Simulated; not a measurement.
# Simulated STM of CO2 on 2H-MoS2, top site, part 2 of 2

Wanted: filled- and empty-state images of CO2 on 2H-MoS2, top site.

Plane-wave DFT, PBE-D4, built-in PAW (the session's first sound run).

So far. Step 2 (Relaxation): The gap is 1.64 eV. Step 3 (Band densities for the images): Over the biases and setpoints the corrugation runs from 1.3 to 1.6 Å.

### 4. The same run with other settings

A run with a changed input: it repeats the earlier run that gave the images with kpoints.mp_grid.grid from [6, 6, 1] to [2, 2, 1]; its output block differs too.

input.yaml reads:

```yaml
crystal:
  lattice:
    - [9.54, 0.0, 0.0]
    - [-4.77, 8.2618823521, 0.0]
    - [0.0, 0.0, 23.3625977373]
  atoms:
    - { symbol: S, position: [0.11111111, 0.22222222, 0.3638294035] }
    - { symbol: S, position: [0.1111545599, 0.5557663595, 0.3639276108] }
    - { symbol: S, position: [0.1111661837, 0.8887675166, 0.3639335082] }
    - { symbol: S, position: [0.4445648274, 0.2221342646, 0.3638822722] }
    - { symbol: S, position: [0.4446117996, 0.5557663595, 0.3639276108] }
    - { symbol: S, position: [0.444451411, 0.8889028219, 0.364002132] }
    - { symbol: S, position: [0.7775694372, 0.2221342646, 0.3638822722] }
    - { symbol: S, position: [0.7778132212, 0.5556264424, 0.364005733] }
[... 18 atom lines left out ...]
    - { symbol: S, position: [0.7779179391, 0.8890189262, 0.4972809631] }
    - { symbol: C, position: [0.1115205167, 0.2230410333, 0.6352333411] }
    - { symbol: O, position: [0.2342292042, 0.2230258082, 0.6353793707] }
    - { symbol: O, position: [0.988796604, 0.2230258082, 0.6353793707] }
kpoints:
  mp_grid: { grid: [2, 2, 1] }
hamiltonian:
  xc: pbe
  dispersion: d4
scf:
  occupations: { method: fermi_dirac, width: 0.05 }
  convergence: { dr2_threshold: 1.0e-09 }
  n_extra_bands: 42
efield:
  axis: 3
  dipole_correction: true
  ramp_position: 0.97
  ramp_width: 0.06
output:
  band_densities: [{ e_range: [-2.0, 0] }, { e_range: [0, 2.0] }]
  write_potential: true
  write_density: true
  volumetric_format: npy
```

Started as:

```
> dft run input.yaml --threads 4 --pin off --max-ram 12288MiB --backend cpu --events-out ev --progress --plain --runs-dir out
```

Elapsed: 45 s, on 4 threads of Arm Neoverse V2, shared host; peak memory 4.4 GiB; 2.6 min of CPU time.

| quantity | this run | earlier run | difference |
| --- | --- | --- | --- |
| dipole along the normal (e·Å) | -0.002689 | -0.002685 | -3.7e-6 |
| decay constant at -2 V (Å⁻¹) | 1.382 | 1.369 | 0.012 |
| corrugation at -2 V, setpoint from 3.5 Å (Å) | 1.501 | 1.463 | 0.038 |
| decay constant at +2 V (Å⁻¹) | 1.056 | 1.048 | 0.0082 |
| corrugation at +2 V, setpoint from 3.5 Å (Å) | 1.476 | 1.467 | 0.0088 |

What moves beyond 0.01 in its unit (for the dipole 0.5 % and 5e-5 e·Å, for corrugations under 0.1 Å a tenth of their size): corrugation at -2 V, setpoint from 3.5 Å (+0.0384 Å) and decay constant at -2 V (+0.0124 Å⁻¹).

The change shows in the results, which are not taken further.

### 5. Varying the input: efield.amplitude = 0.02 and efield.ramp_width = 0.15

Another changed input: it repeats the earlier run that gave the images with efield.amplitude to 0.02 and efield.ramp_width from 0.06 to 0.15; its output block differs too.

Edit input.yaml of step 4 so:

```diff
@@ -37,3 +37,3 @@
 kpoints:
-  mp_grid: { grid: [2, 2, 1] }
+  mp_grid: { grid: [6, 6, 1] }
 hamiltonian:
@@ -49,3 +49,4 @@
   ramp_position: 0.97
-  ramp_width: 0.06
+  ramp_width: 0.15
+  amplitude: 0.02
 output:
```

Run time: 4.8 min. Hardware: 4 threads; peak memory 7.6 GiB; 18 min of CPU time.

This step gave:

```yaml
dipole_along_the_normal: 0.04442 e·Å
decay_constant_at_minus_2_v: 1.382 Å⁻¹
decay_constant_at_plus_2_v: 1.065 Å⁻¹
```

Tip height over the top atom over a1 and a2. Constant current at the density 3.901e-08 e/Å^3, sample bias -2 V.

Values in Å, 12 rows by 16 columns, each cell a mean:
```
3.58 3.52 3.40 3.22 3.03 2.85 2.75 2.72 2.72 2.77 2.89 3.09 3.27 3.45 3.55 3.59
3.18 3.11 3.01 2.89 2.80 2.74 2.72 2.71 2.72 2.76 2.84 2.96 3.06 3.16 3.20 3.20
2.88 2.84 2.80 2.76 2.74 2.73 2.73 2.73 2.73 2.75 2.78 2.83 2.87 2.90 2.91 2.90
2.75 2.76 2.77 2.78 2.79 2.80 2.80 2.79 2.77 2.75 2.75 2.75 2.76 2.76 2.76 2.76
2.77 2.83 2.90 2.96 3.00 3.00 2.97 2.92 2.84 2.78 2.74 2.72 2.72 2.72 2.72 2.74
2.96 3.10 3.24 3.33 3.35 3.32 3.24 3.12 2.94 2.82 2.75 2.71 2.71 2.73 2.78 2.88
3.38 3.55 3.68 3.73 3.72 3.64 3.49 3.30 3.03 2.85 2.75 2.71 2.74 2.84 3.02 3.23
3.76 3.90 3.98 3.99 3.94 3.81 3.61 3.36 3.03 2.84 2.74 2.75 2.86 3.11 3.39 3.63
4.01 4.10 4.13 4.10 4.00 3.82 3.57 3.28 2.95 2.79 2.75 2.86 3.09 3.42 3.70 3.91
4.09 4.14 4.13 4.05 3.92 3.68 3.39 3.09 2.83 2.76 2.81 3.02 3.31 3.63 3.87 4.02
4.03 4.04 3.98 3.85 3.67 3.39 3.10 2.88 2.75 2.76 2.87 3.13 3.41 3.69 3.88 3.99
3.81 3.78 3.68 3.51 3.29 3.03 2.84 2.75 2.72 2.77 2.90 3.14 3.38 3.60 3.73 3.80
```
Columns: a1 from 0 to 0.984; rows upwards: a2 from 0 to 0.984.

Tip height over the top atom over a1 and a2. Constant current at the density 5.412e-07 e/Å^3, sample bias +2 V.

Ten even steps from '_' (2.79 Å) to '@' (4.23 Å):
```
******++==--::..____________..::--==++******
++++==----::..______________..::----==++++++
==----::....________________....::----======
::::....______________________....::::::::::
....____________________________............
____________________________________......__
____________________________________________
________..............______________________
____....::::::::::::....____________________
....::------==------::....__________________
::----==++++++++==----::..______________....
--==++**********++==--::..____________..::--
++**############**++--::..__________..::--==
**##%%%%%%%%%%##**++--::..__________..--==**
##%%@@@@@@@@%%##**++--::__________..--==**##
%%@@@@@@@@@@%%##**==--..________..::==++##%%
@@@@@@@@@@@@%%##++==::..________..--++**%%%%
@@@@@@@@@@%%##**==--..________..::==**##%%@@
@@@@@@@@%%##**++--::..________..--==**##%%@@
%%@@%%%%##**++==::..__________::--++**##%%%%
%%%%%%##**++==::..__________..::--++**####%%
####****++--::..____________..::--==++**####
```
Columns: a1 from 0 to 0.984; rows upwards: a2 from 0 to 0.984.

| quantity | this run | earlier run | difference |
| --- | --- | --- | --- |
| dipole along the normal (e·Å) | 0.04442 | -0.002685 | 0.047 |
| decay constant at -2 V (Å⁻¹) | 1.382 | 1.369 | 0.013 |
| corrugation at -2 V, setpoint from 3.5 Å (Å) | 1.461 | 1.463 | -0.0014 |
| decay constant at +2 V (Å⁻¹) | 1.065 | 1.048 | 0.017 |
| corrugation at +2 V, setpoint from 3.5 Å (Å) | 1.453 | 1.467 | -0.014 |

The applied field differs between the two, so the dipoles differ in any case.

Besides the dipole, what moves beyond 0.01 in its unit (for the dipole 0.5 % and 5e-5 e·Å, for corrugations under 0.1 Å a tenth of their size): decay constant at +2 V (+0.017 Å⁻¹), corrugation at +2 V, setpoint from 3.5 Å (-0.014 Å) and decay constant at -2 V (+0.0131 Å⁻¹).

### 6. Outcome

| Quantity | Value |
| --- | --- |
| filled states, sample bias -1.2 V, setpoint the mean density at 3.5 Å | corrugation 1.3 Å, highest over C |
| filled states, sample bias -2 V, setpoint the mean density at 3.5 Å | corrugation 1.5 Å, highest over C |
| filled states, sample bias -2.8 V, setpoint the mean density at 3.5 Å | corrugation 1.6 Å, highest over C |
| empty states, sample bias +1.2 V, setpoint the mean density at 3.5 Å | corrugation 1.6 Å, highest over C |
| empty states, sample bias +2 V, setpoint the mean density at 3.5 Å | corrugation 1.5 Å, highest over C |
| empty states, sample bias +2.8 V, setpoint the mean density at 3.5 Å | corrugation 1.6 Å, highest over C |

In words: The bright spots lie over C in the filled states and over C in the empty states, with corrugations from 1.3 to 1.6 Å. Between 3 and 5 Å the density falls as exp(−2κz) with κ from 1.01 to 1.41 Å⁻¹, so the current drops by a factor of 7.6 to 17 per ångström. Biases count from the Fermi level of the run, which lies in the gap, so windows that don't reach a band edge give no image. The Tersoff-Hamann model takes an s-wave tip and leaves out forces between tip and sample. The in-plane cell was held at the value typed in, not relaxed. Spin-orbit coupling is left out, which matters for the bands of elements this heavy.

[Logs are printed without paths, hosts, clocks, repeated set-up lines and the standing remarks that a program may print on its own settings, such as how far it seeks lower states.]

[Hosts, paths, dates, database ids (printed as entryN), source tags and the programs' standing remarks are cut or masked in the printed files.]
